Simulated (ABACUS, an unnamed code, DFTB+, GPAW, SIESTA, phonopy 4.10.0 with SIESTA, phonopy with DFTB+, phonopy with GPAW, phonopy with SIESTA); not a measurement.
# Li3Ti (Pm-3m): modes at Γ in several programs, part 2 of 2

Aim: the zone-centre modes of Li3Ti (Pm-3m) from the forces on displaced atoms, in more than one program.

GPAW 26.7.0; DFT LDA, scalar-relativistic, plane waves, GPAW PAW setups (first level; the others are named where they enter).

So far. Step 5 (Force constants by phonopy, GPAW LDA): The lowest optical mode at Γ lies at 176 cm⁻¹. Step 6 (Forces on displaced atoms, SIESTA LDA DZP): The largest force components lie between 0.032 and 0.055 eV/Å.

The structure was built from a prototype and need not be the compound's stable phase.

### 7. Force constants by phonopy, SIESTA LDA DZP

Level of this step: DFT LDA, numerical atomic orbitals (DZP), PseudoDojo norm-conserving pseudopotentials converted to PSML (phonopy 4.10.0 with SIESTA).

phonons.py

```python
import numpy as np
import phonopy

ph = phonopy.load('phonopy_disp.yaml', produce_fc=False, is_nac=False)
f = np.load('forces.npy')
ph.forces = f - f.mean(axis=1, keepdims=True)
ph.produce_force_constants()
ph.symmetrize_force_constants()
ph.run_qpoints([[0, 0, 0]])
print('THz', np.round(ph.qpoints.frequencies[0], 3))
ph.set_irreps([0, 0, 0], degeneracy_tolerance=0.05)
ph.show_irreps()
```

On the command line:

```bash
> python phonons.py
```

Log:

```text
THz [-0.     0.     0.     5.499  5.499  5.499  9.193  9.193  9.193 10.122
 10.122 10.122]

-------------------------------
  Irreducible representations
-------------------------------
q-point: [0. 0. 0.]
Point group: m-3m
Point group at q-point: m-3m

Original rotation matrices:

     1         2         3         4         5         6
 --------  --------  --------  --------  --------  --------
  1  0  0  -1  0  0   0 -1  0   0  1  0  -1  0  0   1  0  0
  0  1  0   0 -1  0   1  0  0  -1  0  0   0 -1  0   0  1  0
  0  0  1   0  0 -1   0  0  1   0  0 -1   0  0  1   0  0 -1

     7         8         9        10        11        12
 --------  --------  --------  --------  --------  --------
  0  1  0   0 -1  0   1  0  0  -1  0  0   0 -1  0   0  1  0
 -1  0  0   1  0  0   0 -1  0   0  1  0  -1  0  0   1  0  0
  0  0  1   0  0 -1   0  0 -1   0  0  1   0  0 -1   0  0  1

    13        14        15        16        17        18
 --------  --------  --------  --------  --------  --------
 -1  0  0   1  0  0   0  1  0   0 -1  0   0  0  1   0  0 -1
  0  1  0   0 -1  0   1  0  0  -1  0  0   1  0  0  -1  0  0
  0  0 -1   0  0  1   0  0 -1   0  0  1   0  1  0   0 -1  0

    19        20        21        22        23        24
 --------  --------  --------  --------  --------  --------
  0  0  1   0  0 -1   0  0  1   0  0 -1   0  0  1   0  0 -1
  0 -1  0   0  1  0  -1  0  0   1  0  0   0  1  0   0 -1  0
  1  0  0  -1  0  0   0 -1  0   0  1  0  -1  0  0   1  0  0

    25        26        27        28        29        30
 --------  --------  --------  --------  --------  --------
  0  0 -1   0  0  1   0  0 -1   0  0  1   0  0 -1   0  0  1
  1  0  0  -1  0  0   0 -1  0   0  1  0  -1  0  0   1  0  0
  0 -1  0   0  1  0  -1  0  0   1  0  0   0  1  0   0 -1  0

    31        32        33        34        35        36
 --------  --------  --------  --------  --------  --------
  0  0 -1   0  0  1   0  1  0   0 -1  0   1  0  0  -1  0  0
[...]
37        38        39        40        41        42
 --------  --------  --------  --------  --------  --------
[...]
43        44        45        46        47        48
 --------  --------  --------  --------  --------  --------
[...]
Transformation matrix:

 1.000  0.000  0.000
 0.000  1.000  0.000
 0.000  0.000  1.000

Rotation matrices after transformation matrix:

     E         i        C4        S4       C4^2       sgh
 --------  --------  --------  --------  --------  --------
[...]
C4        S4       C4^2       sgh       C2        sgd
 --------  --------  --------  --------  --------  --------
[...]
C4^2       sgh       C2        sgd       C3        S6
 --------  --------  --------  --------  --------  --------
[...]
C2        sgd       C3        S6        C4        S4
 --------  --------  --------  --------  --------  --------
[...]
C3        S6        C2        sgd       C3        S6
 --------  --------  --------  --------  --------  --------
[...]
C4        S4        C3        S6        C4        S4
 --------  --------  --------  --------  --------  --------
[...]
0  1  0   0 -1  0   0  0  1   0  0 -1   0  0  1   0  0 -1
  1  0  0  -1  0  0   1  0  0  -1  0  0   0 -1  0   0  1  0

    C3        S6        C2        sgd       C3        S6
 --------  --------  --------  --------  --------  --------
  0 -1  0   0  1  0  -1  0  0   1  0  0   0 -1  0   0  1  0
  0  0  1   0  0 -1   0  0  1   0  0 -1   0  0 -1   0  0  1
 -1  0  0   1  0  0   0  1  0   0 -1  0   1  0  0  -1  0  0

    C2        sgd       C3        S6        C4        S4
 --------  --------  --------  --------  --------  --------
 -1  0  0   1  0  0   0  1  0   0 -1  0   1  0  0  -1  0  0
  0  0 -1   0  0  1   0  0 -1   0  0  1   0  0 -1   0  0  1
  0 -1  0   0  1  0  -1  0  0   1  0  0   0  1  0   0 -1  0

Character table:

  1 (  -0.000): T1u
    ( 3,   0.0) ( 3, 180.0) ( 1,   0.0) ( 1, 180.0) ( 1, 180.0) ( 1,   0.0)
    ( 1,   0.0) ( 1, 180.0) ( 1, 180.0) ( 1,   0.0) ( 1, 180.0) ( 1,   0.0)
    ( 1, 180.0) ( 1,   0.0) ( 1, 180.0) ( 1,   0.0) ( 0,   0.0) ( 0,   0.0)
    ( 1, 180.0) ( 1,   0.0) ( 0,   0.0) ( 0,   0.0) ( 1,   0.0) ( 1, 180.0)
    ( 0,   0.0) ( 0,   0.0) ( 1, 180.0) ( 1,   0.0) ( 0,   0.0) ( 0,   0.0)
    ( 1,   0.0) ( 1, 180.0) ( 0,   0.0) ( 0,   0.0) ( 1,   0.0) ( 1, 180.0)
    ( 0,   0.0) ( 0,   0.0) ( 1, 180.0) ( 1,   0.0) ( 0,   0.0) ( 0,   0.0)
    ( 1, 180.0) ( 1,   0.0) ( 0,   0.0) ( 0,   0.0) ( 1,   0.0) ( 1, 180.0)

  4 (   5.499): T1u
    ( 3,   0.0) ( 3, 180.0) ( 1,   0.0) ( 1, 180.0) ( 1, 180.0) ( 1,   0.0)
    ( 1,   0.0) ( 1, 180.0) ( 1, 180.0) ( 1,   0.0) ( 1, 180.0) ( 1,   0.0)
    ( 1, 180.0) ( 1,   0.0) ( 1, 180.0) ( 1,   0.0) ( 0,   0.0) ( 0,   0.0)
    ( 1, 180.0) ( 1,   0.0) ( 0,   0.0) ( 0,   0.0) ( 1,   0.0) ( 1, 180.0)
    ( 0,   0.0) ( 0,   0.0) ( 1, 180.0) ( 1,   0.0) ( 0,   0.0) ( 0,   0.0)
    ( 1,   0.0) ( 1, 180.0) ( 0,   0.0) ( 0,   0.0) ( 1,   0.0) ( 1, 180.0)
    ( 0,   0.0) ( 0,   0.0) ( 1, 180.0) ( 1,   0.0) ( 0,   0.0) ( 0,   0.0)
    ( 1, 180.0) ( 1,   0.0) ( 0,   0.0) ( 0,   0.0) ( 1,   0.0) ( 1, 180.0)

  7 (   9.193): T2u
[...]
10 (  10.122): T1u
    ( 3,   0.0) ( 3, 180.0) ( 1,   0.0) ( 1, 180.0) ( 1, 180.0) ( 1,   0.0)
    ( 1,   0.0) ( 1, 180.0) ( 1, 180.0) ( 1,   0.0) ( 1, 180.0) ( 1,   0.0)
    ( 1, 180.0) ( 1,   0.0) ( 1, 180.0) ( 1,   0.0) ( 0,   0.0) ( 0,   0.0)
    ( 1, 180.0) ( 1,   0.0) ( 0,   0.0) ( 0,   0.0) ( 1,   0.0) ( 1, 180.0)
    ( 0,   0.0) ( 0,   0.0) ( 1, 180.0) ( 1,   0.0) ( 0,   0.0) ( 0,   0.0)
    ( 1,   0.0) ( 1, 180.0) ( 0,   0.0) ( 0,   0.0) ( 1,   0.0) ( 1, 180.0)
    ( 0,   0.0) ( 0,   0.0) ( 1, 180.0) ( 1,   0.0) ( 0,   0.0) ( 0,   0.0)
    ( 1, 180.0) ( 1,   0.0) ( 0,   0.0) ( 0,   0.0) ( 1,   0.0) ( 1, 180.0)
```

Worked out from the results:

```
highest optical zone-centre mode (no LO-TO term) : 337.6 cm⁻¹
lowest optical zone-centre mode                  : 183.4 cm⁻¹
```

No LO-TO term; unit eigenvectors of the mass-weighted matrix. Modes at Γ, with each element's share of the kinetic energy:

```csv
mode,frequency (cm⁻¹),symmetry,Ti %,Li %
1,0.0,T1u,70,30
2,0.0,T1u,70,30
3,0.0,T1u,70,30
4,183.4,T1u,23,77
5,183.4,T1u,23,77
6,183.4,T1u,23,77
7,306.7,T2u,0,100
8,306.7,T2u,0,100
9,306.7,T2u,0,100
10,337.6,T1u,7,93
11,337.6,T1u,7,93
12,337.6,T1u,7,93
```

The highest optical mode goes from 327 cm⁻¹ in the first level to 338 cm⁻¹ in the same cell.

### 8. Side by side: GPAW LDA 650 and SIESTA LDA DZP

Both runs label their modes, so like is set beside like.

Numbers from this step:

```
root-mean-square difference : 8.91 cm⁻¹
largest difference          : 10.18 cm⁻¹
```

Optical modes, paired by symmetry label. Frequencies side by side, by row:

| q (reciprocal lattice) | mode | GPAW LDA 650 (cm⁻¹) | SIESTA LDA DZP (cm⁻¹) |
| --- | --- | --- | --- |
| 0 0 0 | 4 | 176.5 | 183.4 |
| 0 0 0 | 5 | 176.5 | 183.4 |
| 0 0 0 | 6 | 176.5 | 183.4 |
| 0 0 0 | 7 | 297.4 | 306.7 |
| 0 0 0 | 8 | 297.4 | 306.7 |
| 0 0 0 | 9 | 297.4 | 306.7 |
| 0 0 0 | 10 | 327.5 | 337.6 |
| 0 0 0 | 11 | 327.5 | 337.6 |
| 0 0 0 | 12 | 327.5 | 337.6 |

The largest difference on the solved modes is 10.2 cm⁻¹, 3.1 % of the first level's highest frequency, on a mode that goes from 327 to 338 cm⁻¹.

### 9. The ladder

Results are set side by side.

Optical modes at the zone centre, no LO-TO term. Levels:

```csv
level,volume (Å³/atom),highest (cm⁻¹),median (cm⁻¹),lowest optical (cm⁻¹),imaginary modes
GPAW LDA 650,19.32,327.5,297.4,176.5,0
SIESTA LDA DZP,19.32,337.6,306.7,183.4,0
```

The highest mode spans 327.5 to 337.6 cm⁻¹ over the rows.

### 10. What came out

```yaml
highest_and_lowest_optical_mode_gpaw_lda_650: 328 and 176 cm⁻¹
highest_and_lowest_optical_mode_siesta_lda_dzp: 338 and 183 cm⁻¹
highest_optical_zone_centre_mode_no_lo_to_term_first_level: 327.5 cm⁻¹
```

With GPAW LDA the optical modes of Li3Ti at the zone centre run from 176 to 327 cm⁻¹, so it is stable at Γ. In the first level's cell, SIESTA LDA DZP misses GPAW LDA 650 by 2.7 % of its highest frequency (root mean square). Run on this crystal but set aside and not shown: DFTB+ GFN1-xTB (far from the first level; it missed the first level by 463 % in the root mean square). No phonons were obtained from ABACUS LDA. No row of the table has an imaginary mode at the zone centre; other wavevectors were not solved. These are harmonic frequencies in the cell as listed, which was not relaxed: anharmonic shifts and linewidths are left out, and soft modes can hang on that cell. In a metal the frequencies hang on the k mesh and the smearing, most of all near Kohn anomalies. The runs are without spin polarisation, although the cell has an odd electron count or an open d or f shell, so a magnetic state was not tested. The unnamed code's run uses PAW files made for PBE under another functional. The structure is a hypothetical one, built on a prototype. The electrons are smeared by 0.1 eV in the forces, which acts like an electron temperature; in a metal or semimetal, modes can move by several per cent with it and with the k mesh.

Wall times in the study that this comes from, which may hold more runs than are used here (LDA, Li3Ti, 4 atoms), on shared hosts:

| program | run | k-mesh | cutoff | basis | supercell | hardware | wall time |
| --- | --- | --- | --- | --- | --- | --- | --- |
| unnamed code | SCF | 4×4×4 | 420 eV | – | – | 2 threads of AMD EPYC 9R14 (Zen 4) | 1.4 s |

[Host names and launcher messages were left out of these logs when they were recorded.]

[Logs are printed without paths, hosts, clocks, repeated set-up lines and the standing remarks that a program may print on its own settings, such as how far it seeks lower states.]

[Hosts, paths, dates, database ids (printed as entryN), source tags and the programs' standing remarks are cut or masked in the printed files.]
